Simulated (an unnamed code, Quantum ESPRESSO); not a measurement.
# Quantum ESPRESSO and the unnamed code on the carriers of CdSiN2 (invented, alpha-NaFeO2 type), part 2 of 5

Wanted: the same band-edge quantities of CdSiN2 (invented, alpha-NaFeO2 type) from two programs at one cell.

Quantum ESPRESSO 7.5 and the unnamed code; DFT PBE, scalar-relativistic, plane waves, GBRV ultrasoft pseudopotentials (the session's first sound run).

So far. Step 2 (Ground state, Quantum ESPRESSO): At this level the gap is 0.97 eV on the k-mesh of the self-consistent run, which can miss the band edges.

### Step 3. Bands over the whole zone, Quantum ESPRESSO

Transport needs the bands over the whole zone. They are solved at fixed density on 12×12×12 points, with empty bands.

nscf.in reads:

```
&CONTROL
  verbosity = 'high'
  calculation = 'nscf'
  prefix      = 'x'
  outdir      = './tmp'
  pseudo_dir  = './pseudo'
/
&SYSTEM
  nbnd = 23
  ibrav       = 0
  nat         = 4
  ntyp        = 3
  ecutwfc     = 45.0
  ecutrho     = 270.0
  occupations = 'fixed'
/
&ELECTRONS
  diago_full_acc = .true.
  diago_thr_init = 1.0d-9
  conv_thr         = 1.0d-12
  mixing_beta      = 0.7
  electron_maxstep = 100
/
ATOMIC_SPECIES
 Cd    112.4140  Cd.upf
 Si     28.0850  Si.upf
 N      14.0070  N.upf
CELL_PARAMETERS angstrom
     1.461696236    0.843910716    5.552166746
    -1.461696236    0.843910716    5.552166746
     0.000000000   -1.687821430    5.552166746
ATOMIC_POSITIONS crystal
 Cd     0.000000000   0.000000000   0.000000000
 Si     0.500000000   0.500000000   0.500000000
 N      0.225328850   0.225328850   0.225328850
 N      0.774671150   0.774671150   0.774671150
K_POINTS automatic
 12 12 12 0 0 0
```

On the command line:

```console
> OMP_NUM_THREADS=1 mpirun -n 4 pw.x -nk 4 -in nscf.in > nscf.out
```

The program printed:

```text
[banner, memory and clock lines left out]
Program PWSCF v.7.5

     Atomic positions and unit cell read from directory:
     ./tmp/x.save/

     Message from routine setup:
     using ibrav=0 with symmetry is DISCOURAGED, use correct ibrav instead

     G-vector sticks info

     bravais-lattice index     =            0
     lattice parameter (alat)  =      10.9662  a.u.
     unit-cell volume          =     277.3090 (a.u.)^3
     number of atoms/cell      =            4
     number of atomic types    =            3
     number of electrons       =        26.00
     number of Kohn-Sham states=           23
     kinetic-energy cutoff     =      45.0000  Ry
     charge density cutoff     =     270.0000  Ry
     Exchange-correlation= SLA  PW   PBE  PBE
                           (   1   4   3   4   0   0   0)

     celldm(1)=  10.966160  celldm(2)=   0.000000  celldm(3)=   0.000000
     celldm(4)=   0.000000  celldm(5)=   0.000000  celldm(6)=   0.000000

     crystal axes: (cart. coord. in units of alat)
               a(1) = (   0.251884   0.145426   0.956768 )
               a(2) = (  -0.251884   0.145426   0.956768 )
               a(3) = (   0.000000  -0.290851   0.956768 )

     reciprocal axes: (cart. coord. in units 2 pi/alat)
               b(1) = (  1.985037  1.146062  0.348395 )
               b(2) = ( -1.985037  1.146062  0.348395 )
               b(3) = (  0.000000 -2.292123  0.348395 )

     PseudoPot. # 1 for Cd read from file:
     ./pseudo/Cd.upf
     Pseudo is Ultrasoft + core correction, Zval = 12.0
     Using radial grid of  889 points,  6 beta functions with:
                l(1) =   0
                l(2) =   0
                l(3) =   1
                l(4) =   1
                l(5) =   2
                l(6) =   2
     Q(r) pseudized with  6 coefficients,  rinner =    1.000   1.000   1.000
                                                       1.000   1.000

     PseudoPot. # 2 for Si read from file:
     ./pseudo/Si.upf
     Pseudo is Ultrasoft + core correction, Zval =  4.0
     Using radial grid of  899 points,  6 beta functions with:
                l(1) =   0
                l(2) =   0
                l(3) =   1
                l(4) =   1
                l(5) =   2
                l(6) =   2
     Q(r) pseudized with  8 coefficients,  rinner =    0.900   0.900   0.900
                                                       0.900   0.900

     PseudoPot. # 3 for N  read from file:
     ./pseudo/N.upf
     Pseudo is Ultrasoft + core correction, Zval =  5.0
     Using radial grid of  729 points,  4 beta functions with:
                l(1) =   0
                l(2) =   0
                l(3) =   1
                l(4) =   1
     Q(r) pseudized with  8 coefficients,  rinner =    0.900   0.900   0.900

     atomic species   valence    mass     pseudopotential
     Cd               12.00   112.41400     Cd( 1.00)
     Si                4.00    28.08500     Si( 1.00)
     N                 5.00    14.00700     N ( 1.00)

     12 Sym. Ops., with inversion, found

   Cartesian axes

     site n.     atom                  positions (alat units)
         1        Cd     tau(   1) = (   0.0000000   0.0000000   0.0000000  )
         2        Si     tau(   2) = (   0.0000000   0.0000000   1.4351525  )
         3        N      tau(   3) = (  -0.0000000   0.0000000   0.6467625  )
         4        N      tau(   4) = (  -0.0000000   0.0000000   2.2235424  )

   Crystallographic axes

     site n.     atom                  positions (cryst. coord.)
         1        Cd     tau(   1) = (  0.0000000  0.0000000  0.0000000  )
         2        Si     tau(   2) = (  0.5000000  0.5000000  0.5000000  )
         3        N      tau(   3) = (  0.2253289  0.2253289  0.2253289  )
         4        N      tau(   4) = (  0.7746712  0.7746712  0.7746712  )

     number of k points=   189
                       cart. coord. in units 2pi/alat
        k(    1) = (   0.0000000   0.0000000   0.0000000), wk =   0.0011574
        k(    2) = (   0.0000000  -0.1910103   0.0290329), wk =   0.0069444
        k(    3) = (   0.0000000  -0.3820205   0.0580658), wk =   0.0069444
        k(    4) = (   0.0000000  -0.5730308   0.0870988), wk =   0.0069444
        k(    5) = (   0.0000000  -0.7640411   0.1161317), wk =   0.0069444
        k(    6) = (   0.0000000  -0.9550513   0.1451646), wk =   0.0069444
        [...]

                       cryst. coord.
        k(    1) = (   0.0000000   0.0000000   0.0000000), wk =   0.0011574
        k(    2) = (  -0.0000000  -0.0000000   0.0833333), wk =   0.0069444
        k(    3) = (  -0.0000000  -0.0000000   0.1666667), wk =   0.0069444
        k(    4) = (  -0.0000000  -0.0000000   0.2500000), wk =   0.0069444
        k(    5) = (  -0.0000000  -0.0000000   0.3333333), wk =   0.0069444
        k(    6) = (   0.0000000   0.0000000   0.4166667), wk =   0.0069444
        [...]

     Dense  grid:    20761 G-vectors     FFT dimensions: (  60,  60,  60)

     Smooth grid:    11331 G-vectors     FFT dimensions: (  48,  48,  48)

     The potential is recalculated from file :
     ./tmp/x.save/charge-density

     negative rho (up, down):  2.288E-02 0.000E+00
     Starting wfcs are   21 randomized atomic wfcs +    2 random wfcs

     Band Structure Calculation
     Davidson diagonalization with overlap

     Computing kpt #:     1  of    48 on this pool

     Computing kpt #:     2  of    48 on this pool

     Computing kpt #:     3  of    48 on this pool

     Computing kpt #:     4  of    48 on this pool

     Computing kpt #:     5  of    48 on this pool

     Computing kpt #:     6  of    48 on this pool

     Computing kpt #:     7  of    48 on this pool

     Computing kpt #:     8  of    48 on this pool

     Computing kpt #:     9  of    48 on this pool

     Computing kpt #:    10  of    48 on this pool

     Computing kpt #:    11  of    48 on this pool

     Computing kpt #:    12  of    48 on this pool

     Computing kpt #:    13  of    48 on this pool

     Computing kpt #:    14  of    48 on this pool

     Computing kpt #:    15  of    48 on this pool

     Computing kpt #:    16  of    48 on this pool

[...]
Computing kpt #:    41  of    48 on this pool

     Computing kpt #:    42  of    48 on this pool

     Computing kpt #:    43  of    48 on this pool

     Computing kpt #:    44  of    48 on this pool

     Computing kpt #:    45  of    48 on this pool

     Computing kpt #:    46  of    48 on this pool

     Computing kpt #:    47  of    48 on this pool

     Computing kpt #:    48  of    48 on this pool

     ethr =  1.00E-09,  avg # of iterations = 37.6

     End of band structure calculation

          k = 0.0000 0.0000 0.0000 (  1397 PWs)   bands (ev):

    -5.2053  -1.4755   3.1770   3.9932   3.9932   4.8540   4.8540   5.1018
    11.3542  11.4322  11.4322  11.9905  11.9905  13.6554  18.1656  19.3914
    21.9312  21.9312  23.9768  25.9100  25.9100  27.7743  29.4638

          k = 0.0000-0.1910 0.0290 (  1408 PWs)   bands (ev):

    -5.0807  -1.4200   3.2955   3.9590   4.0658   4.8076   4.8332   5.1954
    10.3457  11.1500  11.2823  11.9590  12.0937  14.0812  18.5686  19.3693
    22.1680  22.1840  23.7354  25.4332  26.0765  27.4535  29.1917

          k = 0.0000-0.3820 0.0581 (  1406 PWs)   bands (ev):

    -4.7133  -1.2637   3.5022   3.9641   4.2699   4.6612   4.7765   5.5252
     8.8210  10.1926  10.6500  12.1174  12.1401  14.6107  18.9875  19.6189
    22.7653  22.8804  23.2682  24.5779  26.3980  26.7673  26.9628

          k = 0.0000-0.5730 0.0871 (  1411 PWs)   bands (ev):

    -4.1253  -1.0455   3.4446   4.2082   4.4574   4.5613   4.7009   6.1602
     7.2174   9.1194  10.1649  11.9824  12.1077  14.9798  18.5587  20.2486
    22.1956  23.3174  23.8062  24.0323  25.5678  26.3524  26.7515

     [... levels at further points cut ...]
          k = 0.0000 0.0000-0.5226 (  1414 PWs)   bands (ev):

    -5.0565  -1.9850   3.4363   3.9943   3.9943   4.8612   4.8612   7.0906
     7.8885  11.2422  11.2422  12.1595  12.1595  16.2973  17.4989  18.8446
    22.3460  22.3460  24.2128  25.4854  25.4854  26.8196  29.8331

     highest occupied, lowest unoccupied level (ev):    12.6837   13.6554

     XML data file, pseudopotentials, collected wavefunctions
```

Numbers from this step:

```yaml
gap_on_the_band_mesh: 0.9717 eV
```

(Continued in part 3 of 5.)

[Launcher and loader lines and one remark on files are left out of these logs.]

[Logs are printed without paths, hosts, clocks, repeated set-up lines and the standing remarks that a program may print on its own settings, such as how far it seeks lower states.]

[Hosts, paths, dates, database ids (printed as entryN), source tags and the programs' standing remarks are cut or masked in the printed files.]
